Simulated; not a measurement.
An input for the program (GaSe (GaSe-type monolayer)):

```yaml
crystal:
  lattice:
    - [3.8168490762, 0.0, 0.0]
    - [-1.9084245381, 3.3054882624, 0.0]
    - [0.0, 0.0, 32.8]
  atoms:
    - { symbol: Ga, position: [0.3333333333, 0.6666666667, 0.5376278316] }
    - { symbol: Ga, position: [0.3333333333, 0.6666666667, 0.4623721684] }
    - { symbol: Se, position: [0.6666666667, 0.3333333333, 0.5733198863] }
    - { symbol: Se, position: [0.6666666667, 0.3333333333, 0.4266801137] }
  periodic: [true, true, false]
kpoints:
  mp_grid: { grid: [6, 6, 1] }
hamiltonian:
  xc: pbe
scf:
  occupations: { method: fixed }
gw:
  n_empty_bands: 503
  ecut_chi: 66.0
  qp_bands: [v2, c2]
  qp_kpoints: band_edges
  screening: { model: godby_needs }
```

```sh
dft run input.yaml --threads 3 --pin off --max-ram 92160MiB --backend cuda --events-out ev --progress --plain --runs-dir out --devices 1 --max-vram 13GiB
```

Estimate wall time and host memory on 1 × NVIDIA H100 80GB HBM3 (shared by 6 runs) with 3 threads of AMD EPYC 7R13 (Zen 3), shared host.

It took 44 s; on shared hardware allow 22 s to 88 s. Peak host memory was 2.7 GiB. The sizes that set the cost: 8089 plane waves a state, 7 irreducible k points, 532 bands summed, 541 plane waves in the screening and 7 SCF cycles.

The screening grows as filled bands × empty bands × pairs of k points, times the square of the screening basis for the matrix.

[Paths, hosts, dates, memory and timing lines, banners, echoed tables and standing remarks are left out of the program output.]

[Logs are printed without paths, hosts, clocks, repeated set-up lines and the standing remarks that a program may print on its own settings, such as how far it seeks lower states.]

[Runs of the session that timed out or met a known fault of the program may be left out.]

[Cells called generated may have been cut or substituted from an entry of the Crystallography Open Database or the Materials Project.]

[Hosts, paths, dates, database ids (printed as entryN), source tags and the programs' standing remarks are cut or masked in the printed files.]
